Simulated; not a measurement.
# λ, α²F and ρ(T) of NbAlSi in the AlB2 type, part 2 of 5

Wanted: the electron–phonon coupling λ, α²F(ω) and the phonon-limited resistivity of NbAlSi in the AlB2 type, on meshes from cheap to dear.

DFT PBE, scalar-relativistic, plane waves, PAW; PAW set soft_1.

So far. Step 2 (Relaxation): The largest force is now zero by symmetry and the largest stress component 0.013 GPa. Step 3 (Relaxing cell and atoms): The largest force is now zero by symmetry and the largest stress component 0.0042 GPa. The relaxed cell has a = 4.462, c = 2.706 Å (conventional setting).

The structure was built from a prototype and need not be the compound's stable phase.

### 4. Relaxing tightly for phonons

No force is left; the cell is relaxed once more with another smearing and tight thresholds.

input.yaml reads:

```yaml
crystal:
  lattice:
    - [4.4616916164, 0.0, 0.0]
    - [-2.2308458082, 3.8639382836, 0.0]
    - [0.0, 0.0, 2.7055895081]
  atoms:
    - { symbol: Nb, position: [0.0, 0.0, 0.0] }
    - { symbol: Al, position: [0.3333333333, 0.6666666667, 0.5] }
    - { symbol: Si, position: [0.6666666667, 0.3333333333, 0.5] }
kpoints:
  mp_grid: { grid: [9, 9, 12] }
hamiltonian:
  xc: pbe
  pseudopotentials: { kind: paw, paw: { folder: soft_1 } }
scf:
  occupations: { method: methfessel_paxton, width: 0.2 }
output:
  forces: true
  stress: true
  eigenvalues: true
relax:
  adjacent_minimum: "off"
  f_tol: 0.001
  max_steps: 60
  cell: { stress_tol: 0.01 }
```

Launch:

```sh
dft run input.yaml --threads 4 --pin off --max-ram 12288MiB --backend cpu --events-out ev --progress --plain --runs-dir out
```

Numbers of over 12 decimals in the logs are rounded to 6 here.

What it wrote:

```text
[the first part of the log is left out]
  E_vxc        = -279.691331  (∫ρ·V_xc dr)
  E_paw        = -4063.352705  (= ΣΔE_a)
  E_vpaw       = -122.855990  (= ΣTr[D̂ρ^β])
  E_aug_tail   = 0.000078  (compensation charges beyond the density's cutoff)
  E_ewald      = -1348.383636
  E_smearing   = -0.000134  (= −TS)
  E_closure    = -0.000000  (closes the sum)
  Σ components = -5726.085752   (vs F -5726.085752, Δ=0.00e0)
[...]
--- Stress (GPa, compression-positive) ---
        0.000108       0.000000      -0.000000
        0.000000       0.000108      -0.000000
       -0.000000      -0.000000      -0.000588
  P = ⅓ Tr σ = -0.0001 GPa (-0.001 kbar)
--- Band table (eV; the first three rows and the last of 84) ---
[...]
--- Relaxed structure (4 steps of the walk, 4 accepted, 1 SCFs on fresh bases) ---
[...]
cell:  # Å, volume = 46.6517 Å³
    - [4.465838, 0, 0.0]
    - [-2.232919, 3.867529, 0.0]
    - [0.0, 0.0, 2.701040]
  atoms:
    - { symbol: Nb, position: [0, 0, 0.0] }
    - { symbol: Al, position: [0.333333, 0.666667, 0.500000] }
    - { symbol: Si, position: [0.666667, 0.333333, 0.500000] }
```

Run time: 6.7 s. Hardware: 4 threads of Arm Neoverse V2, shared host; peak memory 0.4 GiB.

Step by step:

```
step  energy less that of the first step (eV)  largest force component (eV/Å)  pressure (GPa)  volume (Å³)
   1                                   0.0000                          0.0000           -0.03        46.64
   2                                  -0.0001                          0.0000            0.09        46.62
   3                                  -0.0001                          0.0000           -0.07        46.67
   4                                  -0.0001                          0.0000            0.00        46.65
   5                                  -0.0001                          0.0000            0.00        46.65
```

The log counts 1 steps on a newly chosen plane-wave basis, not all of them marked here; energy and pressure can jump at such steps.

```
conventional cell, symmetrised  before  after  change
                         a (Å)   4.462  4.466  +0.1 %
                         b (Å)   4.462  4.466  +0.1 %
                         c (Å)   2.706  2.701  -0.2 %
              volume (Å³/atom)   15.55  15.55  +0.0 %
```

Final coordinates:

```cif
data_structure
_symmetry_space_group_name_H-M 'P 1'
_symmetry_Int_Tables_number 1
_cell_length_a 4.4658
_cell_length_b 4.4658
_cell_length_c 2.7010
_cell_angle_alpha 90.000
_cell_angle_beta 90.000
_cell_angle_gamma 120.000
_cell_volume 46.65
loop_
_atom_site_label
_atom_site_type_symbol
_atom_site_fract_x
_atom_site_fract_y
_atom_site_fract_z
_atom_site_occupancy
Nb1 Nb 0.00000 0.00000 0.00000 1
Al2 Al 0.33333 0.66667 0.50000 1
Si3 Si 0.66667 0.33333 0.50000 1
```

Numbers from this step:

```yaml
pressure: -1.24e-4 GPa
```

The largest force is now zero by symmetry and the largest stress component 5.9e-4 GPa, small enough for phonons.

### 5. Phonons: q 2×2×2, k 4×4×6

Couplings are defined for a stable lattice alone, so phonons come first.

input.yaml reads:

```yaml
crystal:
  lattice:
    - [4.4658379947, 0.0, 0.0]
    - [-2.2329189973, 3.8675291526, 0.0]
    - [0.0, 0.0, 2.7010398581]
  atoms:
    - { symbol: Nb, position: [0.0, 0.0, 0.0] }
    - { symbol: Al, position: [0.3333333333, 0.6666666667, 0.5] }
    - { symbol: Si, position: [0.6666666667, 0.3333333333, 0.5] }
kpoints:
  mp_grid: { grid: [4, 4, 6] }
hamiltonian:
  xc: pbe
  pseudopotentials: { kind: paw, paw: { folder: soft_1 } }
scf:
  occupations: { method: methfessel_paxton, width: 0.2 }
output:
  eigenvalues: true
phonons:
  method: dfpt
  qmesh: [2, 2, 2]
  temperatures: { t_max: 1000, t_step: 50 }
  qpath:
    path:
      - [[0.0, 0.0, 0.0], [0.5, 0.0, 0.0], [0.33333333, 0.33333333, 0.0], [0.0, 0.0, 0.0], [0.0, 0.0, 0.5], [0.5, 0.0, 0.5], [0.33333333, 0.33333333, 0.5], [0.0, 0.0, 0.5]]
      - [[0.5, 0.0, 0.5], [0.5, 0.0, 0.0]]
      - [[0.33333333, 0.33333333, 0.5], [0.33333333, 0.33333333, 0.0]]
    npoints: 10
```

What it wrote:

```text
Warning: phonons: the dynamical matrix that this run interpolates holds no multipole term above the dipole-dipole one, and a site of this crystal is no centre of inversion, so its interpolated transverse optical and acoustic branches and sound speeds can stay off near Gamma, and the density of states and the thermodynamics with them. What a run solves at a wave vector of phonons.qpoints, Gamma apart, where the deck admits one, is free of this, and under fd what a larger phonons.supercell samples
[...]
Crystal: 3 atoms, lattice volume = 46.652 Å³
Basis set: ecut = 420 eV, 927 PW (Γ), exchange–correlation on 60×60×40 points (8 copies of the dense FFT grid, shifted against one another)
Bands: 14, of which v1, the nominal top of the filled ones, is band 10 counted from 1 (9 counted from 0)
Symmetry: 12 space group operations
k-points: 16 of 96 (time reversal used)
[...]
SCF iter   1: F=—  HF=-5726.664315 eV  |F-HF|=—  |Δ(HF+E_count)|=         —  Δρ=5.87e-2  dr2=2.21e0  ethr=3.10e-3  ⟨swp⟩=5.1  Hψ=1300  notcnv=0
[...]
SCF iter  10: F=-5726.022621 eV  HF=-5726.022621 eV  |F-HF|=9.09e-13  |Δ(HF+E_count)|=  2.73e-12  S|Δr|=    0.00e0  Δρ=2.92e-8  dr2=2.12e-13  ethr=1.00e-12  ⟨swp⟩=5.0  Hψ=857  notcnv=0
SCF 1 converged in 10 iterations: F = -5726.022621 eV  dr2 = 2.12e-13
[...]
SCF iter   1: F=—  HF=-5726.022624 eV  |F-HF|=—  |Δ(HF+E_count)|=         —  Δρ=1.92e-7  dr2=8.99e-12  ethr=2.57e-8  ⟨swp⟩=3.1  Hψ=1919  notcnv=0
eigensolver tolerance schedule: the retry pair's looser diagonalisation over-reported the residual by 572842.05 of it (diagonalisation noise at an unbounded share of the residual, at the tolerance the schedule requests for it); recorded, not acted on — ethr = c·dr2/N_el stays at c = 1.0e-1
[...]
SCF iter   2: F=—  HF=-5726.022621 eV  |F-HF|=—  |Δ(HF+E_count)|=   2.88e-6  S|Δr|=    0.00e0  Δρ=1.07e-7  dr2=4.75e-12  ethr=1.00e-12  ⟨swp⟩=5.1  Hψ=891  notcnv=0
SCF iter   3: F=-5726.022621 eV  HF=-5726.022621 eV  |F-HF|=1.82e-12  |Δ(HF+E_count)|=  9.09e-13  S|Δr|=    0.00e0  Δρ=6.15e-8  dr2=1.25e-12  ethr=1.00e-12  ⟨swp⟩=1.0  Hψ=517  notcnv=0
SCF 2 converged in 3 iterations: F = -5726.022621 eV  dr2 = 1.25e-12
phonons: the bands overlap, so this run is a metal and interpolates without the dipole-dipole term. If the crystal is really an insulator or semiconductor, its LO-TO splitting is missing
NSCF: frozen V_eff on 16 k-points
[...]
DFPT response loops at q = (0, 0, 0) (fractional): preconditioner auto → Kerker (q_TF=auto, 2.369 Å⁻¹) (partly filled bands, converged f_vac=0.000); β = 1.00, the filter's whole step (`scf.mixing.beta` (0.50) is not read by the response loops under this deck's `scf.mixing.preconditioner`; to damp them name `kerker` or `kerker_dos`, under which they read `scf.mixing.beta`, and type it under 1.00, their step now; both keys bind the ground state too); Broyden in place of MSR1
[...]
SCF converged after 10 iterations
Stability not checked: this state was not tested for a lower state beside it, because cold or Methfessel-Paxton smearing, or corrected tetrahedra, fill the levels in a way that the test cannot read (fill_not_monotonic; see scf.lower_state_search)
Free energy (F): -5726.022621 eV
[...]
Internal energy: -5726.011430 eV  (E = F + TS)
E sigma→0 (E₀):  -5726.019823 eV
Entropy (-TS):   -0.011191 eV (-3.730 meV/atom)
Fermi energy:    13.375295 eV
[...]
--- Band table (eV; the first three rows and the last of 16) ---
  k-point 0: bands = [... 6 lower, 8.4890, 10.1589, 10.5889, 13.5190, 13.5190, 16.3001, 16.3001, 17.7282]
  k-point 1: bands = [... 6 lower, 8.9723, 10.7603, 11.4466, 12.4054, 12.4054, 16.0963, 16.9729, 16.9729]
  k-point 2: bands = [... 6 lower, 10.2716, 10.2716, 11.0004, 11.0004, 12.3032, 15.5294, 15.5294, 16.5985]
  k-point 15: bands = [... 6 lower, 8.4399, 10.2589, 10.8009, 13.3710, 13.5281, 14.1478, 15.7710, 15.9373]
--- Phonons (Γ-DFPT): 6 representative perturbations + reference (Σ response iterations 18) ---
  ASR residual: 2.039e-5 → 0.000e0 eV/Å²; symmetrization residual: 4.307e-6 eV/Å²
  ASR residual per site (eV/Å²): 2.04e-5 1.09e-6 2.00e-5
  Γ frequencies (cm⁻¹): 0.00 0.00 0.00 99.80 123.52 123.52 169.21 320.85 320.85
--- Phonons (arbitrary-q DFPT): 4 irreducible q on the 2×2×2 mesh ---
  q = [0.0000, 0.0000, 0.0000] (star 1, of the zone-centre solve; hermiticity 1.16e-6, symmetrization 6.71e-11): -0.00 0.00 0.00 99.80 123.52 123.52 169.21 320.85 320.85
  q = [0.0000, 0.0000, -0.5000] (star 1, 6 solved perturbations in 132 linear systems a pass and spin channel, the states on 28 of 96 k-point pairs; hermiticity 1.13e-8, symmetrization 1.30e-9): 76.37 76.37 141.84 141.84 193.97 238.77 348.95 351.49 351.49
  q = [0.0000, -0.5000, 0.0000] (star 3, 9 solved perturbations on 28 of 96 k-point pairs; hermiticity 1.43e-6, symmetrization 1.74e-10): -76.29 32.48 85.84 112.23 160.11 166.57 252.87 332.95 367.02
[...]
sum rule: each row above includes the acoustic sum rule's correction from the zone centre's row sums; it moved no ω² by more than (0.44 cm⁻¹)²
  mesh force constants: q→R imaginary residual 1.78e-17; ASR residual 2.039e-5 → 0.000e0 eV/Å²; symmetrization residual 8.882e-15 eV/Å²
  interpolated dispersion: 93 rows × 9 modes
  density of states and harmonic sums: on the 16×16×24 q-mesh, interpolated from the force constants of a 2×2×2 supercell (no non-analytic term)
  largest difference from the sums on the solved wave vectors: F 8.84e-2 eV, S 1.30e-4 and C_V 4.15e-5 eV/K
  zero-point energy: 0.108196 eV/cell   skipped modes (ω ≤ 0): 112, of them read as no rigid motion or as one in doubt: 109 (2.681e-1 modes/cell left out, lowest -82.44 cm⁻¹)   left out of the sums: 2.98e-2 of the cell's modes: C_V's classical limit lies that fraction below 3 k_B per atom; for a crystal, a wire or a layer, F and S can be off by more, and a phonons.interpolated_qmesh denser along its periods is the remedy for the sampling
```

Elapsed: 13 s, on 4 threads; peak memory 0.43 GiB; 46 s of CPU time.

In the SCF lines HF is the Harris–Foulkes energy and dr2 the Hartree energy of the density residual, in eV; the loop may stop once dr2 is under the threshold and the program's other checks hold. Hψ counts applications of the Hamiltonian.

Numbers from this step:

* share of imaginary modes in the plain interpolation between solved wavevectors: 0.0284
* highest frequency, solved or plainly interpolated: 376.8 cm⁻¹

Solved on the 2×2×2 mesh alone; all other wavevectors are interpolated. Phonon branches along the path, in cm⁻¹:

```
    point  branch 1  branch 2  branch 3  branch 4  branch 5  branch 6  branch 7  branch 8  branch 9
        Γ         0         0         0       100       124       124       169       321       321
  halfway       -44        26        91        91       148       163       188       330       344
        M       -76        32        86       112       160       167       253       333       367
  halfway       -79        54        86       103       159       172       265       325       372
        K       -83        78        87        88       158       176       285       312       377
  halfway       -53        36        90        92       156       162       204       330       350
        Γ         0         0         0       100       124       124       169       321       321
  halfway        54        54       135       135       154       175       270       336       336
        A        76        76       142       142       194       239       349       352       352
  halfway        80        92       153       189       196       248       337       339       350
        L        58        83       164       201       250       257       317       326       348
  halfway         6       107       171       199       253       259       307       324       352
        H       -44       120       177       197       256       267       294       322       356
  halfway        71        99       158       189       207       250       334       334       351
        A        76        76       142       142       194       239       349       352       352
jump to L        58        83       164       201       250       257       317       326       348
  halfway        49        62       164       165       172       253       262       325       358
        M       -76        32        86       112       160       167       253       333       367
jump to H       -44       120       177       197       256       267       294       322       356
  halfway       -42        96       164       168       181       256       277       304       366
        K       -83        78        87        88       158       176       285       312       377
```

The phonon branches as a text plot (rows in cm⁻¹):

```
    367 |    ********                               ***** *******
    348 |   *        *       ***********************     *
    329 |********  **********  *   ***********   * ******
    310 |        **           *       ***  *     **      ** *****
    291 |                    *           **        *     ***  ***
    271 |       ****        *            **              *****
    252 |     **                   ************  *********  *
    233 |    *      *          ****  *      *  ** *  *    ** *
    214 |   *              *  *     *        *        *       *
    195 |            *    *  * *********************   * **
    176 |***  ******   ***  ***        *****  *    **  **********
    157 | *************     *     *****     **** ****** *   **  *
    137 | **          **   ********            **    **      **
    118 |*    **        ****            ****           *****   *
     99 |*****  **********         *   *    ***       *     *** *
     80 |  ********** *   *    ********      ******     *     ***
     61 | *     *  *   *    ***      **     *    *******        *
     42 |     **    **   * *           *           ** ***      *
     23 |*****        **  *                            *
      3 |*              **                                    **
    -16 | *            *                *  *
    -35 |  *          *                  **              *  **
    -54 |   *        *                                    **
    -73 |    ********                                   *       *
         Γ    M   K     Γ       A     L  H     A|L     M|H      K
```

Lowest modes at the softest wavevector of the mesh. The modes at q = (0.500, 0.500, 0.000) (shares of kinetic energy by element, %) (negative means imaginary):

```
mode  frequency (cm⁻¹)  Nb %  Al %  Si %
   1             -76.3    98     2     0
   2              32.5    94     5     0
   3              85.8     0     2    98
   4             112.2    99     0     1
   5             160.1     2    97     2
   6             166.6     3    38    60
```

Displacements in mode 1 (-76.3 cm⁻¹), the largest set to 1, in the home cell:
```
Nb1 0.00 0.00 1.00
Al2 0.00 0.00 0.24
Si3 0.00 0.00 0.02
```

Displacements in mode 6 (166.6 cm⁻¹), the largest set to 1, in the home cell:
```
Nb1 -0.07 -0.12  0.00
Al2  0.47  0.81  0.00
Si3 -0.58 -1.00  0.00
```

Among the solved wavevectors the lowest mode, translations apart, is -76.3 cm⁻¹, imaginary.

[end of part 2 of 5]

[Logs are printed without paths, hosts, clocks, repeated set-up lines and the standing remarks that a program may print on its own settings, such as how far it seeks lower states.]

[Hosts, paths, dates, database ids (printed as entryN), source tags and the programs' standing remarks are cut or masked in the printed files.]
